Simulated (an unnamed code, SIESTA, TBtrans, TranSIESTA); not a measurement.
## Transport through two Nb(110) faces with their outer planes 3.3 Å apart

Which level of theory is enough for the transmission of two Nb(110) faces with their outer planes 3.3 Å apart? The current runs along the third cell vector; the first and last atoms are layers of the leads.

Program: SIESTA 5.4.2, TranSIESTA 5.4.2, TBtrans 5.4.2 and the unnamed code. Level of theory: PBE, numerical atomic orbitals (DZP), PseudoDojo norm-conserving files converted to PSML; other levels are named step by step, in the first sound run; inputs show where later runs differ. Results are calculated unless marked as measured.

### 1. The structure

The cell holds 12 atoms: 12 Nb. Its edges and angles: a = 3.320 Å, b = 2.875 Å, c = 29.124 Å, α = 90.0°, β = 90.0°, γ = 54.7°. Regions: left electrode layer, 4 atoms (4 Nb); scattering region, 4 atoms (4 Nb); right electrode layer, 4 atoms (4 Nb). The structure's axis is c.

As a file:

```
Nb
1.0
     3.32000    0.00000    0.00000
     1.66000    2.34759    0.00000
     0.00000    0.00000   29.12354
Nb
12
Direct
  0.00000 0.00000 0.04030
  0.50000 0.00000 0.12091
  0.00000 0.00000 0.20152
  0.50000 0.00000 0.28213
  0.00000 0.00000 0.36274
  0.50000 0.00000 0.44334
  0.00000 0.00000 0.55666
  0.50000 0.00000 0.63726
  0.00000 0.00000 0.71787
  0.50000 0.00000 0.79848
  0.00000 0.00000 0.87909
  0.50000 0.00000 0.95970
```

### 2. Bulk run of the lead

First the electrode alone: a periodic run of one principal layer, saved for the self-energies. Its Fermi level is the reference for all that follows.

Input file ELEC.fdf:

```
SystemLabel ELEC
NumberOfAtoms 4
NumberOfSpecies 1
%block ChemicalSpeciesLabel
  1 41 Nb
%endblock ChemicalSpeciesLabel
LatticeConstant 1.0 Ang
%block LatticeVectors
  3.320000 0.000000 0.000000
  1.660000 2.347595 0.000000
  0.000000 0.000000 9.390378
%endblock LatticeVectors
AtomicCoordinatesFormat Ang
%block AtomicCoordinatesAndAtomicSpecies
  0.000000 0.000000 1.173797 1
  1.660000 0.000000 3.521392 1
  0.000000 0.000000 5.868986 1
  1.660000 0.000000 8.216581 1
%endblock AtomicCoordinatesAndAtomicSpecies
XC.Functional GGA
XC.Authors PBE
PAO.BasisSize DZP
PAO.EnergyShift 0.01 Ry
PAO.SplitNorm 0.15
Mesh.Cutoff 300 Ry
ElectronicTemperature 300 K
Spin non-polarized
MaxSCFIterations 200
SCF.MustConverge true
SCF.DM.Tolerance 0.0001
SCF.H.Tolerance 0.001 eV
SCF.Mixer.Method Pulay
SCF.Mixer.Weight 0.05
SCF.Mixer.History 10
WriteMullikenPop 1
%block kgrid.MonkhorstPack
  8 0 0 0.0
  0 10 0 0.0
  0 0 10 0.0
%endblock kgrid.MonkhorstPack
Diag.ParallelOverK true
TS.HS.Save true
TS.DE.Save true
```

On the command line:

```console
> OMP_NUM_THREADS=1 mpirun -n 4 siesta ELEC.fdf > dzp.lead.out
```

The program printed:

```text
[set-up: chosen lines alone; mixer, timer, moment and ruler lines and repeats of a warning are left out throughout]
                           *  WELCOME TO SIESTA  *
reinit: Reading from file ELEC.fdf
reinit: System Label: ELEC
Semicore shell(s) with  8 electrons included in the valence for Nb
%block PAO.Basis                 # Define Basis set
# WARNING: This information might be incomplete!
Nb                    5                    # Species label, number of l-shells
 n=4   0   1                         # n, l, Nzeta
   3.051
   1.000
 n=5   0   2                         # n, l, Nzeta
   7.969      5.996
   1.000      1.000
 n=4   1   1                         # n, l, Nzeta
   3.497
   1.000
 n=5   1   1                         # n, l, Nzeta
   7.969
   1.000
 n=4   2   2                         # n, l, Nzeta
   6.142      4.248
   1.000      1.000
%endblock PAO.Basis
siesta: System type = bulk
initatomlists: Number of atoms, orbitals, and projectors:      4    76    72
redata: Spin configuration                          = none
redata: Mesh Cutoff                                 =   300.0000 Ry
redata: Max. number of SCF Iter                     =      200
Total number of electrons:    52.000000
siesta: k-grid: Number of k-points = 449
Attempting to read DM from file... Failed...
InitMesh: MESH = 30 x 30 x 100 = 90000
InitMesh: Mesh cutoff (required, used) =   300.000   313.427 Ry
[...]
iscf     Eharris(eV)        E_KS(eV)     FreeEng(eV)     dDmax    Ef(eV) dHmax(eV)
   scf:    1    -6753.920077    -6773.029737    -6773.043103  0.526296 -3.122296  5.699149
   scf:    2    -6774.148938    -6773.594196    -6773.607614  0.037945 -3.204761  5.233260
   scf:    3    -6778.332229    -6776.605354    -6776.622400  0.339897 -4.171601  0.076403
   scf:    4    -6776.608374    -6776.607713    -6776.624326  0.010457 -4.145612  0.102343
   scf:    5    -6776.607936    -6776.607948    -6776.624714  0.003832 -4.204923  0.018670
   scf:    6    -6776.608036    -6776.607994    -6776.624739  0.000463 -4.203969  0.011542
   scf:    7    -6776.608111    -6776.608056    -6776.624757  0.000557 -4.199748  0.000582
mix: Pulay -- inversion failed, > SVD [rank/size] 4 / 6
   scf:    8    -6776.608057    -6776.608056    -6776.624757  0.000004 -4.199766  0.000573
SCF Convergence by DM+H criterion
max |DM_out - DM_in|         :     0.0000036807
max |H_out - H_in|      (eV) :     0.0005730343
SCF cycle converged after 8 iterations
[...]
siesta: E_KS(eV) =            -6776.6081
[...]
Max    0.000004    constrained
[...]
siesta: Final energy (eV):
siesta:  Band Struct. =   -1416.972876
siesta:       Kinetic =    1966.733171
siesta:       Hartree =     814.120893
siesta:         Edftu =       0.000000
siesta:       Eso     =       0.000000
siesta:    Ext. field =       0.000000
siesta:         Exch. =   -1319.419851
siesta:         Corr. =     -99.458149
siesta:     Bulk bias =       0.000000
siesta:   Exch.-corr. =   -1418.878000
siesta:  Ion-electron =   -3939.891243
siesta:       Ion-ion =   -4198.692877
siesta:       Ekinion =       0.000000
siesta: D3 dispersion =       0.000000
siesta:         Total =   -6776.608056
siesta:         Fermi =      -4.199766
[...]
WARNING: BASIS_ENTHALPY and BASIS_HARRIS_ENTHALPY files are deprecated. They will be removed in future releases.
[...]
Mulliken Atomic Populations:
Atom #   charge [q] valence [e]  Species
     1     0.000000   13.000000  Nb
     2    -0.000000   13.000000  Nb
     3     0.000000   13.000000  Nb
     4    -0.000000   13.000000  Nb
--------------------
 Total     0.000000
[...]
Job completed
Job completed
```

Elapsed: 10 s, on 4 MPI ranks of Arm Neoverse V2, shared host; peak memory 0.73 GiB.

This step gave:

- free energy: -6776.6248 eV
- Fermi energy: -4.200 eV
- orbitals: 76
- largest coupling past the next principal layer: 0 eV

SIESTA lists orbital radii in bohr. The longest on the lead's atoms, 7.97 bohr, is 4.22 Å, so two such orbitals overlap up to 8.43 Å; the nearest atoms of layers two apart are 11.85 Å apart. The projectors of the pseudopotentials let the Hamiltonian reach a little farther than the overlap.

A principal layer may touch only the next one. The stored Hamiltonian has no element past the next layer.

### 3. The junction at zero bias, case PBE, DZP

This step: PBE, numerical atomic orbitals (DZP), PseudoDojo norm-conserving files converted to PSML; open system by non-equilibrium Green functions (TranSIESTA 5.4.2).

The scattering region is made self-consistent with the leads attached; the density comes from a contour in the complex plane, and the charge is free to flow in or out.

Input file DEV.fdf:

```
SystemLabel DEV
NumberOfAtoms 12
NumberOfSpecies 1
%block ChemicalSpeciesLabel
  1 41 Nb
%endblock ChemicalSpeciesLabel
LatticeConstant 1.0 Ang
%block LatticeVectors
  3.320000 0.000000 0.000000
  1.660000 2.347595 0.000000
  0.000000 0.000000 29.123540
%endblock LatticeVectors
AtomicCoordinatesFormat Ang
%block AtomicCoordinatesAndAtomicSpecies
  0.000000 0.000000 1.173797 1
  1.660000 0.000000 3.521392 1
  0.000000 0.000000 5.868986 1
  1.660000 0.000000 8.216581 1
  0.000000 0.000000 10.564175 1
  1.660000 0.000000 12.911770 1
  0.000000 0.000000 16.211770 1
  1.660000 0.000000 18.559364 1
  0.000000 0.000000 20.906959 1
  1.660000 0.000000 23.254553 1
  0.000000 0.000000 25.602148 1
  1.660000 0.000000 27.949742 1
%endblock AtomicCoordinatesAndAtomicSpecies
XC.Functional GGA
XC.Authors PBE
PAO.BasisSize DZP
PAO.EnergyShift 0.01 Ry
PAO.SplitNorm 0.15
Mesh.Cutoff 300 Ry
ElectronicTemperature 300 K
Spin non-polarized
MaxSCFIterations 200
SCF.MustConverge true
SCF.DM.Tolerance 0.002
SCF.H.Tolerance 0.03 eV
TS.SCF.DM.Tolerance 0.0001
TS.SCF.H.Tolerance 2.205e-04 Ry
SCF.Mixer.Method Pulay
SCF.Mixer.Weight 0.05
SCF.Mixer.History 10
WriteMullikenPop 1
%block kgrid.MonkhorstPack
  8 0 0 0.0
  0 10 0 0.0
  0 0 2 0.0
%endblock kgrid.MonkhorstPack
%block TS.Elecs
  Left
  Right
%endblock TS.Elecs
%block TS.Elec.Left
  HS ELEC.TSHS
  DM-init bulk
  chemical-potential Left
  semi-inf-direction -A3
  electrode-position 1
  bulk true
  Eta 0.0001 eV
  Out-of-core true
  tbt.Out-of-core false
%endblock TS.Elec.Left
%block TS.Elec.Right
  HS ELEC.TSHS
  DM-init bulk
  chemical-potential Right
  semi-inf-direction +A3
  electrode-position end -1
  bulk true
  Eta 0.0001 eV
  Out-of-core true
  tbt.Out-of-core false
%endblock TS.Elec.Right
%block TS.ChemPots
  Left
  Right
%endblock TS.ChemPots
%block TS.ChemPot.Left
  mu V/2
  contour.eq
    begin
      C-Left
      T-Left
    end
%endblock TS.ChemPot.Left
%block TS.Contour.C-Left
  part circle
  from -80.0 eV + V/2 to -10 kT + V/2
  points 40
  method g-legendre
%endblock TS.Contour.C-Left
%block TS.Contour.T-Left
  part tail
  from prev to inf
  points 10
  method g-fermi
%endblock TS.Contour.T-Left
%block TS.ChemPot.Right
  mu -V/2
  contour.eq
    begin
      C-Right
      T-Right
    end
%endblock TS.ChemPot.Right
%block TS.Contour.C-Right
  part circle
  from -80.0 eV - V/2 to -10 kT - V/2
  points 40
  method g-legendre
%endblock TS.Contour.C-Right
%block TS.Contour.T-Right
  part tail
  from prev to inf
  points 10
  method g-fermi
%endblock TS.Contour.T-Right
TS.Elecs.Neglect.Principal true
TS.Contours.Eq.Pole 2.5 eV
%block TS.Contours.nEq
  neq
%endblock TS.Contours.nEq
%block TS.Contour.nEq.neq
  part line
  from -|V|/2 - 5 kT to |V|/2 + 5 kT
  delta 0.02 eV
  method mid-rule
%endblock TS.Contour.nEq.neq
Diag.ParallelOverK true
SaveElectrostaticPotential true
DM.UseSaveDM true
SolutionMethod transiesta
TS.Voltage 0 eV
TS.SCF.dQ.Converge false
TS.Contours.nEq.Eta 0.005 eV
```

On the command line:

```console
> OMP_NUM_THREADS=1 mpirun -n 4 siesta DEV.fdf > dzp.scf0.out
```

The program printed:

```text
[set-up: chosen lines alone; mixer, timer, moment and ruler lines and repeats of a warning are left out throughout]
                           *  WELCOME TO SIESTA  *
reinit: Reading from file DEV.fdf
reinit: System Label: DEV
Semicore shell(s) with  8 electrons included in the valence for Nb
# WARNING: This information might be incomplete!
siesta: System type = bulk
initatomlists: Number of atoms, orbitals, and projectors:     12   228   216
redata: Spin configuration                          = none
redata: Mesh Cutoff                                 =   300.0000 Ry
redata: Max. number of SCF Iter                     =      200
Total number of electrons:   156.000000
siesta: k-grid: Number of k-points = 93
Electrode: Left has very few k-points in the semi-infinite direction, at least 20 is recommended.
ts: Voltage                                         =    0.0000 Volts
ts: Electronic temperature                          =  300.000000 K
ts: Solution method                                 =    BTD
ts:           >> Electrodes <<
ts: >> Left
ts:   Semi-infinite direction for electrode         = negative wrt. E3
ts:   Chemical shift                                =    0.000000 eV
ts:   Electronic temperature                        =  300.000000 K
ts:   Bulk H, S in electrode region                 =    T
ts: >> Right
ts:   Semi-infinite direction for electrode         = positive wrt. E3
ts:   Chemical shift                                =    0.000000 eV
ts:   Electronic temperature                        =  300.000000 K
ts:   Bulk H, S in electrode region                 =    T
ts:            >> Residual contour <<
ts:    Number of poles                              =   16
ts:          >> Equilibrium contour <<
 Left principal cell is perfect!
 Right principal cell is perfect!
Attempting to read DM, EDM from TSDE file... Failed...
Attempting to read DM from file... Failed...
transiesta: Initialization run using siesta
InitMesh: MESH = 30 x 30 x 320 = 288000
InitMesh: Mesh cutoff (required, used) =   300.000   333.667 Ry
[...]
iscf     Eharris(eV)        E_KS(eV)     FreeEng(eV)     dDmax    Ef(eV) dHmax(eV)
   scf:    1   -20141.538403   -20277.008839   -20277.040011  0.565716 -3.027370103.759906
   scf:    2   -10720.676851   -17329.434670   -17329.466445  1.137753 -4.703066877.529454
   scf:    3   -20768.635335   -20269.937047   -20269.971935  0.914868 -3.182699 77.814365
   scf:    4   -20315.163901   -20317.273043   -20317.312043  0.147446 -3.249901 26.084166
   scf:    5   -20323.138602   -20320.815860   -20320.855705  0.050622 -3.415392 17.596391
   scf:    6   -20297.456223   -20314.561236   -20314.597594  0.212684 -4.404112 62.003850
   scf:    7   -20256.661893   -20313.439823   -20313.488529  0.127213 -5.086553 61.316482
   scf:    8   -20293.741791   -20305.160187   -20305.209210  0.024623 -5.200440 77.171016
   scf:    9   -20293.951700   -20324.190180   -20324.229770  0.084443 -5.122328 34.578291
   scf:   10   -20316.568647   -20320.637098   -20320.675752  0.011533 -5.126569 45.587989
   scf:   11   -20323.581443   -20328.406038   -20328.451576  0.036517 -5.227479 11.265288
   scf:   12   -20289.094586   -20317.169643   -20317.208338  0.043014 -5.149610 54.616673
   scf:   13   -20330.246101   -20328.860782   -20328.904428  0.037616 -5.209308  3.427583
   scf:   14   -20328.890096   -20328.876250   -20328.919998  0.000497 -5.212444  2.788501
   scf:   15   -20328.905554   -20328.906043   -20328.950197  0.002724 -5.225360  0.041508
   scf:   16   -20328.906661   -20328.906378   -20328.950511  0.000987 -5.230201  0.047480
   scf:   17   -20328.906531   -20328.906514   -20328.950618  0.001443 -5.238781  0.110888
   scf:   18   -20328.901656   -20328.905208   -20328.949213  0.000718 -5.242553  0.672768
   scf:   19   -20328.906812   -20328.906584   -20328.950669  0.000495 -5.248043  0.136397
   scf:   20   -20328.906646   -20328.906638   -20328.950751  0.000820 -5.259289  0.084840
   scf:   21   -20328.906661   -20328.906653   -20328.950769  0.000141 -5.261330  0.040930
   scf:   22   -20328.906654   -20328.906655   -20328.950774  0.000027 -5.261939  0.018021
SCF Convergence by DM+H criterion
max |DM_out - DM_in|         :     0.0000272164
max |H_out - H_in|      (eV) :     0.0180209147
SCF cycle converged after 22 iterations
[...]
*  WELCOME TO TRANSIESTA  *
[...]
transiesta: Initializing bulk DM in electrodes.
[...]
transiesta: Charge distribution, target =    156.00000
Total charge                  [Q]  :    156.01499
Device                        [D]  :     51.01685
Left                          [E1] :    51.01906
Left                 / device [C1] :     0.98954
Right                         [E2] :    51.01906
Right                / device [C2] :     0.98954
Other                         [O]  :      0.98094
Excess charge                [dQ]  :  1.49875E-02
ts-q:         D        E1        C1        E2        C2         dQ
ts-q:    51.165    51.019     1.012    51.019     1.015  0.211E+00
[...]
iscf     Eharris(eV)        E_KS(eV)     FreeEng(eV)     dDmax    Ef(eV) dHmax(eV)
[... further lines left out ...]
ts-q:    51.003    51.019     0.986    51.019     0.987 -0.425E-02
ts-scf:   17   -25924.999452   -25924.992462   -25924.992462  0.001576 -5.261939  0.226171
ts-q:    51.007    51.019     0.988    51.019     0.989  0.261E-02
ts-scf:   18   -25925.178619   -25925.081993   -25925.081993  0.000555 -5.261939  0.091971
ts-q:    51.006    51.019     0.988    51.019     0.988  0.144E-02
ts-scf:   19   -25925.000291   -25925.041797   -25925.041797  0.000436 -5.261939  0.065754
ts-q:    51.004    51.019     0.987    51.019     0.987 -0.365E-02
ts-scf:   20   -25924.980243   -25925.014170   -25925.014170  0.000847 -5.261939  0.138482
ts-q:    51.011    51.019     0.992    51.019     0.990  0.120E-01
ts-scf:   21   -25925.406608   -25925.204026   -25925.204026  0.001413 -5.261939  0.458566
ts-q:    51.005    51.019     0.988    51.019     0.988  0.252E-03
ts-scf:   22   -25924.867173   -25925.042775   -25925.042775  0.000904 -5.261939  0.021560
ts-q:    51.005    51.019     0.988    51.019     0.988 -0.278E-03
ts-scf:   23   -25925.025295   -25925.034339   -25925.034339  0.000101 -5.261939  0.016209
ts-q:    51.005    51.019     0.988    51.019     0.988  0.114E-04
ts-scf:   24   -25925.056011   -25925.045011   -25925.045011  0.000156 -5.261939  0.004059
ts-q:    51.005    51.019     0.988    51.019     0.988  0.147E-03
ts-scf:   25   -25925.050622   -25925.047740   -25925.047740  0.000135 -5.261939  0.006444
ts-q:    51.005    51.019     0.988    51.019     0.988  0.359E-05
ts-scf:   26   -25925.031990   -25925.039946   -25925.039946  0.000135 -5.261939  0.005431
ts-q:    51.005    51.019     0.988    51.019     0.988  0.102E-03
ts-scf:   27   -25925.049281   -25925.044558   -25925.044558  0.000094 -5.261939  0.005092
ts-q:    51.005    51.019     0.988    51.019     0.988  0.535E-04
ts-scf:   28   -25925.039583   -25925.042098   -25925.042098  0.000056 -5.261939  0.000655
SCF Convergence by DM+H criterion
max |DM_out - DM_in|         :     0.0000557579
max |H_out - H_in|      (eV) :     0.0006551563
     Q(TS) - Q(dev)          :     0.0000535225
SCF cycle converged after 28 iterations
[...]
siesta: E_KS(eV) =           -20328.9283
[...]
Max    0.874172    constrained
[...]
Max    0.874172    constrained
[...]
transiesta: Charge distribution, target =    156.00000
Total charge                  [Q]  :    156.00005
Device                        [D]  :     51.00501
Left                          [E1] :    51.01906
Left                 / device [C1] :     0.98800
Right                         [E2] :    51.01906
Right                / device [C2] :     0.98799
Other                         [O]  :      0.98094
Excess charge                [dQ]  :  5.35225E-05
[...]
siesta: Final energy (eV):
siesta:  Band Struct. =   -4423.661664
siesta:       Kinetic =    5893.678894
siesta:       Hartree =    3050.314579
siesta:         Edftu =       0.000000
siesta:       Eso     =       0.000000
siesta:    Ext. field =       0.000000
siesta:         Exch. =   -3955.640431
siesta:         Corr. =    -297.746316
siesta:     Bulk bias =       0.000000
siesta:   Exch.-corr. =   -4253.386746
siesta:  Ion-electron =  -13206.100836
siesta:       Ion-ion =  -11813.434238
siesta:       Ekinion =       0.000000
siesta: D3 dispersion =       0.000000
siesta:         Total =  -20328.928348
ts:         E-dN  =       0.000000
ts:     Band Stru =   -1496.792297
ts:       Kinetic =    1970.196935
ts:      Ion-elec =  -14878.732627
ts:         Total =  -25925.042098
siesta:         Fermi =      -5.261939
siesta: Atomic forces (eV/Ang):
siesta:      1   -0.000000   -0.000000   -0.001237
siesta:      2    0.000000    0.000000   -0.003875
siesta:      3    0.000004   -0.000001   -0.000872
siesta:      4   -0.000007    0.000003   -0.149533
siesta:      5    0.000003   -0.000002   -0.002427
siesta:      6   -0.000000   -0.000000    0.874021
siesta:      7   -0.000000   -0.000000   -0.874172
siesta:      8    0.000003   -0.000002    0.002232
siesta:      9   -0.000007    0.000003    0.150150
siesta:     10    0.000004   -0.000001    0.000380
siesta:     11    0.000000    0.000000    0.003989
siesta:     12    0.000000    0.000000    0.001340
siesta: ----------------------------------------
siesta:    Tot    0.000000   -0.000000   -0.000004
[...]
WARNING: BASIS_ENTHALPY and BASIS_HARRIS_ENTHALPY files are deprecated. They will be removed in future releases.
[...]
Mulliken Atomic Populations:
Atom #   charge [q] valence [e]  Species
     1     0.000000   13.000000  Nb
     2     0.000001   12.999999  Nb
     3     0.000130   12.999870  Nb
     4    -0.003661   13.003661  Nb
     5     0.002962   12.997038  Nb
     6     0.000552   12.999448  Nb
     7     0.000545   12.999455  Nb
     8     0.002943   12.997057  Nb
     9    -0.003648   13.003648  Nb
    10     0.000122   12.999878  Nb
    11     0.000001   12.999999  Nb
    12    -0.000000   13.000000  Nb
--------------------
 Total    -0.000054
[...]
Job completed
Job completed
```

The job ended after 2.5 min (4 MPI ranks; peak memory 0.99 GiB).

This step gave:

* orbitals: 228
* excess charge of the open region: 5.35e-5 e

The open region is not held to a fixed charge; it ends 5.3e-5 electron over neutrality, which is small.

(Part 1 of 4 ends here.)

[Logs are printed without paths, hosts, clocks, repeated set-up lines and the standing remarks that a program may print on its own settings, such as how far it seeks lower states.]

[Hosts, paths, dates, database ids (printed as entryN), source tags and the programs' standing remarks are cut or masked in the printed files.]

[The hand estimate by Mott's formula is printed only where it lies within 25 % of the full integral.]
